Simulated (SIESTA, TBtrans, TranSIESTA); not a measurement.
# Green-function transport: Pt chain with one Ti atom in line (relaxed at zero bias, lead layers held), part 6 of 6

Aim: the current through Pt chain with one Ti atom in line (relaxed at zero bias, lead layers held) as the bias grows, with the potential solved under bias. The current runs along the third cell vector; the first and last atoms are layers of the leads.

SIESTA 5.4.2, TranSIESTA 5.4.2 and TBtrans 5.4.2; LDA, numerical atomic orbitals (DZP), PseudoDojo norm-conserving files converted to PSML; Green functions with half-infinite leads (the session's first sound run).

So far, transmission at the Fermi level: step 5 (T(E) at 0 V, case first run) 1.34; step 9 (bias 0.5 V) 1.32; step 11 (bias 0.75 V) 1.17; step 12 (bias 1 V) 1.12; step 13 (bias 1.25 V) 1.04.

**14. The open system under bias, bias 1.5 V**

This step: LDA, numerical atomic orbitals (DZP), PseudoDojo norm-conserving files converted to PSML; open system by non-equilibrium Green functions (TranSIESTA 5.4.2).

The bias moves on to 1.5 V from the last converged density.

Input file DEV.fdf:

```
SystemLabel DEV
NumberOfAtoms 13
NumberOfSpecies 2
%block ChemicalSpeciesLabel
  1 78 Pt
  2 22 Ti
%endblock ChemicalSpeciesLabel
LatticeConstant 1.0 Ang
%block LatticeVectors
  9.000000 0.000000 0.000000
  0.000000 9.000000 0.000000
  0.000000 0.000000 30.966800
%endblock LatticeVectors
AtomicCoordinatesFormat Ang
%block AtomicCoordinatesAndAtomicSpecies
  4.500000 4.500000 1.200000 1
  4.500000 4.500000 3.600000 1
  4.500000 4.500000 6.000000 1
  4.500000 4.500000 8.400000 1
  4.500000 4.500000 10.782369 1
  4.500000 4.500000 13.320309 1
  4.500000 4.500000 15.483402 2
  4.500000 4.500000 17.646492 1
  4.500000 4.500000 20.184428 1
  4.500000 4.500000 22.566800 1
  4.500000 4.500000 24.966800 1
  4.500000 4.500000 27.366800 1
  4.500000 4.500000 29.766800 1
%endblock AtomicCoordinatesAndAtomicSpecies
XC.Functional LDA
XC.Authors PW92
PAO.BasisSize DZP
PAO.EnergyShift 0.01 Ry
PAO.SplitNorm 0.15
Mesh.Cutoff 300 Ry
ElectronicTemperature 300 K
Spin non-polarized
MaxSCFIterations 120
SCF.MustConverge true
SCF.DM.Tolerance 0.002
SCF.H.Tolerance 0.03 eV
TS.SCF.DM.Tolerance 0.0001
TS.SCF.H.Tolerance 3.675e-04 Ry
SCF.Mixer.Method Pulay
SCF.Mixer.Weight 0.1
SCF.Mixer.History 4
WriteMullikenPop 1
%block kgrid.MonkhorstPack
  1 0 0 0.0
  0 1 0 0.0
  0 0 5 0.0
%endblock kgrid.MonkhorstPack
%block TS.Elecs
  Left
  Right
%endblock TS.Elecs
%block TS.Elec.Left
  HS ELEC.TSHS
  DM-init bulk
  chemical-potential Left
  semi-inf-direction -A3
  electrode-position 1
  bulk true
  Eta 0.0001 eV
  Out-of-core true
  tbt.Out-of-core false
%endblock TS.Elec.Left
%block TS.Elec.Right
  HS ELEC.TSHS
  DM-init bulk
  chemical-potential Right
  semi-inf-direction +A3
  electrode-position end -1
  bulk true
  Eta 0.0001 eV
  Out-of-core true
  tbt.Out-of-core false
%endblock TS.Elec.Right
%block TS.ChemPots
  Left
  Right
%endblock TS.ChemPots
%block TS.ChemPot.Left
  mu V/2
  contour.eq
    begin
      C-Left
      T-Left
    end
%endblock TS.ChemPot.Left
%block TS.Contour.C-Left
  part circle
  from -120.0 eV + V/2 to -10 kT + V/2
  points 40
  method g-legendre
%endblock TS.Contour.C-Left
%block TS.Contour.T-Left
  part tail
  from prev to inf
  points 10
  method g-fermi
%endblock TS.Contour.T-Left
%block TS.ChemPot.Right
  mu -V/2
  contour.eq
    begin
      C-Right
      T-Right
    end
%endblock TS.ChemPot.Right
%block TS.Contour.C-Right
  part circle
  from -120.0 eV - V/2 to -10 kT - V/2
  points 40
  method g-legendre
%endblock TS.Contour.C-Right
%block TS.Contour.T-Right
  part tail
  from prev to inf
  points 10
  method g-fermi
%endblock TS.Contour.T-Right
TS.Elecs.Neglect.Principal true
TS.Contours.Eq.Pole 2.5 eV
%block TS.Contours.nEq
  neq
%endblock TS.Contours.nEq
%block TS.Contour.nEq.neq
  part line
  from -|V|/2 - 5 kT to |V|/2 + 5 kT
  delta 0.02 eV
  method mid-rule
%endblock TS.Contour.nEq.neq
SaveElectrostaticPotential true
DM.UseSaveDM true
SolutionMethod transiesta
TS.Voltage 1.5 eV
TS.SCF.dQ.Converge false
TS.Contours.nEq.Eta 0.005 eV
```

On the command line:

```
$ OMP_NUM_THREADS=1 mpirun -n 4 siesta DEV.fdf > main.scf1.5.out
```

Output:

```text
[...]
initatomlists: Number of atoms, orbitals, and projectors:     13   247   402
siesta: k-grid: Number of k-points = 3
ts: Voltage                                         =    1.5000 Volts
Attempting to read DM, EDM from TSDE file... Succeeded...
InitMesh: MESH = 96 x 96 x 324 = 2985984
[...]
iscf     Eharris(eV)        E_KS(eV)     FreeEng(eV)     dDmax    Ef(eV) dHmax(eV)
[...]
ts-scf:   61   -54052.988317   -54053.043714   -54053.043714  0.005117 -5.485564  0.004743
ts-q:    83.214    71.240     0.739    71.240     0.776 -0.309E-01
[...]
ts-q:    83.213    71.240     0.739    71.240     0.776 -0.314E-01
ts-scf:   64   -54053.046263   -54053.045794   -54053.045794  0.000066 -5.485564  0.002149
[...]
SCF Convergence by DM+H criterion
max |DM_out - DM_in|         :     0.0000662586
max |H_out - H_in|      (eV) :     0.0021491626
     Q(TS) - Q(dev)          :    -0.0313698715
SCF cycle converged after 64 iterations
Total charge                  [Q]  :    227.96863
Excess charge                [dQ]  : -3.13699E-02
siesta:         Total =  -44218.457562
siesta:         Fermi =      -5.485564
dhscf: Vacuum level (max, mean) =    0.902672   -0.055941 eV
Job completed
```

Elapsed: 32 s, on 4 MPI ranks of Arm Neoverse V2, shared host; peak memory 1.1 GiB.

Electrostatic, mean over the points within 1.5 Å of the atoms' projections. Table of potential energy less that at 0 V, bias 1.5 V by z:

```
z (Å)  potential energy less that at 0 V, bias 1.5 V (eV)
    0                                               0.750
    1                                               0.728
    2                                               0.706
    3                                               0.684
    4                                               0.662
    5                                               0.641
    6                                               0.622
    7                                               0.606
    8                                               0.597
    9                                               0.617
   10                                               0.663
   11                                               0.688
   12                                               0.380
   13                                               0.276
   14                                               0.329
   15                                               0.399
   16                                              0.0917
   17                                             -0.0825
   18                                               0.107
   19                                              -0.281
   20                                              -0.685
   21                                              -0.713
   22                                              -0.676
   23                                              -0.647
   24                                              -0.630
   25                                              -0.636
   26                                              -0.651
   27                                              -0.669
   28                                              -0.690
   29                                              -0.712
   30                                              -0.733
```

The open region is not held to a fixed charge; it ends 0.031 electron under neutrality, which can shift levels.

**15. Transmission and current under bias, bias 1.5 V**

This step: LDA, numerical atomic orbitals (DZP), PseudoDojo norm-conserving files converted to PSML; open system by non-equilibrium Green functions (TBtrans 5.4.2).

Input file TBT.fdf:

```
TS.Voltage 1.5 eV
%block TBT.k
  1 0 0 0.0
  0 1 0 0.0
  0 0 1 0.0
%endblock TBT.k
%block TBT.Contour.line
  from -2.0125 eV to 2.0125 eV
  delta 0.025 eV
  method mid-rule
%endblock TBT.Contour.line
TBT.T.Bulk true
TBT.DOS.Gf true
TBT.T.Eig 3
TBT.Elecs.Eta 0.0001 eV
TBT.DOS.A true
TBT.Current.Orb true
%include DEV.fdf
```

On the command line:

```
$ OMP_NUM_THREADS=1 mpirun -n 4 tbtrans TBT.fdf > main.tbt1.5.out
```

Output:

```text
[set-up: chosen lines alone; mixer, timer, moment and ruler lines and repeats of a warning are left out throughout]
                           *  WELCOME TO TBtrans  *
reinit: Reading from file TBT.fdf
reinit: System Label: DEV
tbt: Number of transport k-points = 1
tbt: Electronic temperature (reference)             =  300.0000 K
tbt: Voltage                                        =    1.5000 Volts
tbt:           >> Electrodes <<
tbt: >> Left
tbt:   Chemical shift                               =    0.750000 eV
tbt:   Electronic temperature                       =  300.000000 K
[...]
tbt:   Chemical shift                               =   -0.750000 eV
tbt:   Electronic temperature                       =  300.000000 K
tbt:   Electrode self-energy imaginary Eta          =  0.1000E-03 eV
ts:              >> TBtrans contour <<
 Left principal cell is perfect!
 Right principal cell is perfect!
Region (5): [A]-device
  [ 5 -- 9 ]
  [ 1 -- 4 ]
  [ 5 -- 7 ]
  [ 10 -- 13 ]
  [ 7 -- 9 ]
Region (3): [TRI] device region
tbt: [memory] sum of electrode and sparse: 1.105 MB
tbt: Estimated file size of DEV.TBT.nc: 4.598 MB
[...]
Currents (ensure entire Fermi function window):
Left -> Right, V [V] / I [A]:  1.50000     V / 0.550409E-04 A
Left -> Right, V [V] / P [W]:  1.50000     V / -.444551E-04 W
```

Elapsed: 2.4 s, on 4 MPI ranks; peak memory 0.21 GiB.

One spin; bias 1.5 V. The transmission by energy, zero at the mean Fermi level:

energy (eV), transmission and a bar from the least value:
```
   -2.000       1.24 ##############################
   -1.900       1.12 ######################
   -1.800       0.97 ############
   -1.700       0.92 ########
   -1.600       0.88 ######
   -1.500       0.86 ####
   -1.400       0.91 #######
   -1.300       1.15 ########################
   -1.225       1.22 #############################
   -1.200       1.21 ############################
   -1.100       1.15 ########################
   -1.000       1.10 #####################
   -0.900       1.06 ##################
   -0.800       1.12 ######################
   -0.700       1.15 ########################
   -0.600       1.17 #########################
   -0.525       1.17 ##########################
   -0.500       1.17 #########################
   -0.400       1.03 ################
   -0.300       1.04 #################
   -0.200       1.03 ################
   -0.100       0.99 #############
    0.000       0.80 
    0.100       0.80 #
    0.200       0.81 #
    0.300       0.82 #
    0.400       0.82 ##
    0.500       0.83 ##
    0.600       0.83 ###
    0.700       0.84 ###
    0.800       0.84 ###
    0.900       0.85 ####
    1.000       0.85 ####
    1.100       0.85 ####
    1.200       0.85 ####
    1.300       0.86 ####
    1.400       0.87 #####
    1.500       0.89 ######
    1.600       0.96 ###########
    1.700       0.85 ####
    1.800       0.87 #####
    1.900       0.88 ######
    2.000       0.89 #######
```

The current is 110 μA for both spins, so I/V is 0.947 G0. TBtrans prints one spin, half of that.

**16. Comparing the runs**

The series side by side:

```
bias (V)  current (A, both spins)
    0.25                  2.58e-5
     0.5                  4.91e-5
    0.75                  6.85e-5
       1                  8.26e-5
    1.25                  9.64e-5
     1.5                  1.10e-4
```

The runs together. Table of transmission by energy, zero at the mean Fermi level:

```
energy (eV)   0.25    0.5   0.75      1   1.25    1.5
     -2.000   1.11   1.11   1.03   1.24   1.23   1.24
     -1.800  0.699  0.742  0.785  0.840  0.907  0.974
     -1.600  0.756  0.740  0.746  0.783  0.833  0.882
     -1.450   1.25   1.14   1.12  0.989  0.877  0.862
     -1.400   1.23   1.10   1.16   1.13  0.999  0.906
     -1.350   1.20   1.13   1.13   1.18   1.14   1.02
     -1.200   1.15   1.14   1.11   1.09   1.16   1.21
     -1.000   1.14   1.14   1.14   1.13   1.05   1.10
     -0.800   1.16   1.16   1.16   1.16   1.15   1.12
     -0.600   1.20   1.20   1.20   1.19   1.18   1.17
     -0.400   1.24   1.24   1.24   1.23   1.20   1.03
     -0.275   1.27   1.27   1.26   1.24   1.08   1.04
     -0.200   1.29   1.29   1.28   1.23   1.08   1.03
     -0.125   1.31   1.31   1.28   1.13   1.08   1.00
     -0.025   1.33   1.32   1.17   1.12   1.05  0.896
      0.000   1.33   1.32   1.17   1.12   1.04  0.797
      0.075   1.34   1.28   1.17   1.10  0.966  0.802
      0.200   1.30   1.19   1.13  0.992  0.814  0.811
      0.400   1.17   1.09  0.835  0.832  0.828  0.823
      0.600  0.937  0.835  0.848  0.845  0.840  0.833
      0.800  0.850  0.847  0.844  0.854  0.850  0.844
      1.000  0.864  0.862  0.858  0.852  0.848  0.854
      1.200  0.878  0.876  0.872  0.867  0.860  0.854
      1.375  0.966  0.923  0.895  0.884  0.876  0.869
      1.400  0.832  0.730  0.911  0.888  0.879  0.872
      1.600  0.889  0.888  0.884  0.874  0.842  0.961
      1.800  0.900  0.899  0.897  0.892  0.885  0.874
      2.000  0.910  0.910  0.908  0.905  0.900  0.894
```

**17. Current against voltage, case first run**

This step: LDA, numerical atomic orbitals (DZP), PseudoDojo norm-conserving files converted to PSML; open system by non-equilibrium Green functions (SIESTA post-processed).

The currents of all voltages are gathered, beside the estimate that a fixed zero-bias T(E) would give.

Current through one cell, both spins against bias:

```
bias (V)  self-consistent (μA)  from the zero-bias transmission (μA)
   0.000                     0                                     0
   0.250                  25.8                                  25.8
   0.500                  49.1                                  51.4
   0.750                  68.5                                  75.9
   1.000                  82.6                                  98.9
   1.250                  96.4                                   121
   1.500                   110                                   141
```

**18. Self-consistent junction, 0 V: pseudo = "dojo-sr-pbe-0.5-standard"**

This step: LDA, numerical atomic orbitals (DZP), PseudoDojo norm-conserving files converted to PSML; open system by non-equilibrium Green functions (TranSIESTA 5.4.2).

Changed here: files dojo-sr-pbe-0.5-standard. Other pseudopotential files are used; where the basis changes too, the two effects can't be told apart. The electrode was run again at this level first.

DEV.fdf: that of step 14 with these lines changed.

```diff
@@ -37,3 +37,3 @@
 Spin non-polarized
-MaxSCFIterations 120
+MaxSCFIterations 200
 SCF.MustConverge true
@@ -42,6 +42,6 @@
 TS.SCF.DM.Tolerance 0.0001
-TS.SCF.H.Tolerance 3.675e-04 Ry
+TS.SCF.H.Tolerance 2.205e-04 Ry
 SCF.Mixer.Method Pulay
 SCF.Mixer.Weight 0.1
-SCF.Mixer.History 4
+SCF.Mixer.History 10
 WriteMullikenPop 1
@@ -136,3 +136,3 @@
 SolutionMethod transiesta
-TS.Voltage 1.5 eV
+TS.Voltage 0 eV
 TS.SCF.dQ.Converge false
```

On the command line:

```
$ OMP_NUM_THREADS=1 mpirun -n 4 siesta DEV.fdf > main.v0.scf0.out
```

Output:

```text
[...]
initatomlists: Number of atoms, orbitals, and projectors:     13   247   402
siesta: k-grid: Number of k-points = 3
ts: Voltage                                         =    0.0000 Volts
Attempting to read DM, EDM from TSDE file... Failed...
Attempting to read DM from file... Failed...
InitMesh: MESH = 96 x 96 x 324 = 2985984
[...]
iscf     Eharris(eV)        E_KS(eV)     FreeEng(eV)     dDmax    Ef(eV) dHmax(eV)
[...]
ts-scf:   12   -53938.742925   -53938.581197   -53938.581197  0.002822 -5.526405  0.005723
[...]
ts-q:    83.176    71.235     0.779    71.235     0.779 -0.321E-01
ts-scf:   15   -53938.599701   -53938.599394   -53938.599394  0.000017 -5.526405  0.000106
[...]
SCF Convergence by DM+H criterion
max |DM_out - DM_in|         :     0.0000168604
max |H_out - H_in|      (eV) :     0.0001064652
     Q(TS) - Q(dev)          :    -0.0321261446
SCF cycle converged after 15 iterations
Total charge                  [Q]  :    227.96787
Excess charge                [dQ]  : -3.21261E-02
siesta:         Total =  -44122.737218
siesta:         Fermi =      -5.526405
dhscf: Vacuum level (max, mean) =    0.146897   -0.088074 eV
Job completed
```

The job ended after 14 s (4 MPI ranks; peak memory 1.1 GiB).

This step gave:

- excess charge of the open region: -0.0321 e

The open region is not held to a fixed charge; it ends 0.032 electron under neutrality, which can shift levels.

**19. Transmission at zero bias: pseudo = "dojo-sr-pbe-0.5-standard"**

This step: LDA, numerical atomic orbitals (DZP), PseudoDojo norm-conserving files converted to PSML; open system by non-equilibrium Green functions (TBtrans 5.4.2).

TBT.fdf: that of step 15 with these lines changed.

```diff
@@ -1,2 +1,2 @@
-TS.Voltage 1.5 eV
+TS.Voltage 0 eV
 %block TBT.k
```

On the command line:

```
$ OMP_NUM_THREADS=1 mpirun -n 4 tbtrans TBT.fdf > main.v0.tbt0.out
```

Output:

```text
[set-up: chosen lines alone; mixer, timer, moment and ruler lines and repeats of a warning are left out throughout]
                           *  WELCOME TO TBtrans  *
reinit: Reading from file TBT.fdf
reinit: System Label: DEV
tbt: Number of transport k-points = 1
tbt: Electronic temperature (reference)             =  300.0000 K
tbt: No applied bias
tbt:           >> Electrodes <<
tbt: >> Left
tbt:   Chemical shift                               =    0.000000 eV
tbt:   Electronic temperature                       =  300.000000 K
[...]
tbt:   Chemical shift                               =    0.000000 eV
tbt:   Electronic temperature                       =  300.000000 K
tbt:   Electrode self-energy imaginary Eta          =  0.1000E-03 eV
ts:              >> TBtrans contour <<
 Left principal cell is perfect!
 Right principal cell is perfect!
Region (5): [A]-device
  [ 5 -- 9 ]
  [ 1 -- 4 ]
  [ 5 -- 7 ]
  [ 10 -- 13 ]
  [ 7 -- 9 ]
Region (3): [TRI] device region
tbt: [memory] sum of electrode and sparse: 1.105 MB
tbt: Estimated file size of DEV.TBT.nc: 4.598 MB
[...]
Currents (ensure entire Fermi function window):
Left -> Right, V [V] / I [A]:  0.00000     V /  0.00000     A
Left -> Right, V [V] / P [W]:  0.00000     V /  0.00000     W
```

The job ended after 2.4 s (4 MPI ranks; peak memory 0.21 GiB).

This step gave:

- transmission at the Fermi level: 1.329
- conductance: 1.328 G₀
- thermopower: -0.9031 μV/K

One spin. The transmission by energy, zero at the Fermi level:

```
energy (eV)  transmission
     -2.000         0.842
     -1.900         0.642
     -1.825         0.676
     -1.800         0.671
     -1.700         0.590
     -1.600          1.12
     -1.550          1.40
     -1.500          1.35
     -1.400          1.24
     -1.300          1.18
     -1.200          1.15
     -1.100          1.14
     -1.000          1.14
     -0.900          1.14
     -0.800          1.15
     -0.700          1.17
     -0.600          1.19
     -0.500          1.21
     -0.400          1.24
     -0.300          1.26
     -0.200          1.29
     -0.100          1.31
      0.000          1.33
      0.100          1.34
      0.125          1.34
      0.200          1.34
      0.300          1.28
      0.400          1.16
      0.500          1.10
      0.600          1.02
      0.700         0.900
      0.800         0.851
      0.900         0.858
      1.000         0.865
      1.100         0.873
      1.200         0.881
      1.300         0.900
      1.350         0.952
      1.400         0.818
      1.500         0.871
      1.600         0.882
      1.700         0.889
      1.800         0.894
      1.900         0.900
      2.000         0.905
```

The conductance is 1.33 G0, 0.58 % under that of the case first run. The largest eigenchannels at the Fermi level pass 0.84, 0.21 and 0.21; of T(E_F) = 1.33, 0.072 runs in channels that were not listed.

**20. Current against voltage, case files dojo-sr-pbe-0.5-standard**

This step: LDA, numerical atomic orbitals (DZP), PseudoDojo norm-conserving files converted to PSML; open system by non-equilibrium Green functions (SIESTA post-processed).

Current through one cell, both spins against bias:

```
bias (V)  self-consistent (μA)  from the zero-bias transmission (μA)
   0.000                     0                                     0
   0.250                  25.6                                  25.7
   0.500                  48.7                                  51.1
```

**21. Outcome**

```yaml
conductance_first_run: 1.34 G₀
conductance_files_dojo_sr_pbe_0p5_standard: 1.33 G₀
largest_force_component_left_on_a_free_atom_in_the_relaxation_shown_at_its_settings: 0.0330 eV/Å
current_at_1p5_v_first_run: 110 μA
current_at_0p5_v_files_dojo_sr_pbe_0p5_standard: 48.7 μA
```

In words: The junction conducts 1.34 G0 at zero bias and carries 110 μA at 1.5 V. In the case first run the junction passes 33 % of what the lead's channels allow. At 1.5 V the self-consistent current is 0.78 times what the zero-bias transmission gives. No spin polarisation was allowed, although thin structures of Pt and Ti can carry moments. The leads are evenly spaced chains of single atoms, an idealisation: real ones can dimerise or buckle, and some carry moments. Spin-orbit coupling is left out. Of the session's 25 records, 7 are not shown: repeated electrode runs and relaxations, cycles of the same form as earlier ones, some side tests of settings, or summaries that rest on unsound runs.

[Logs are printed without paths, hosts, clocks, repeated set-up lines and the standing remarks that a program may print on its own settings, such as how far it seeks lower states.]

[Hosts, paths, dates, database ids (printed as entryN), source tags and the programs' standing remarks are cut or masked in the printed files.]

[The hand estimate by Mott's formula is printed only where it lies within 25 % of the full integral.]
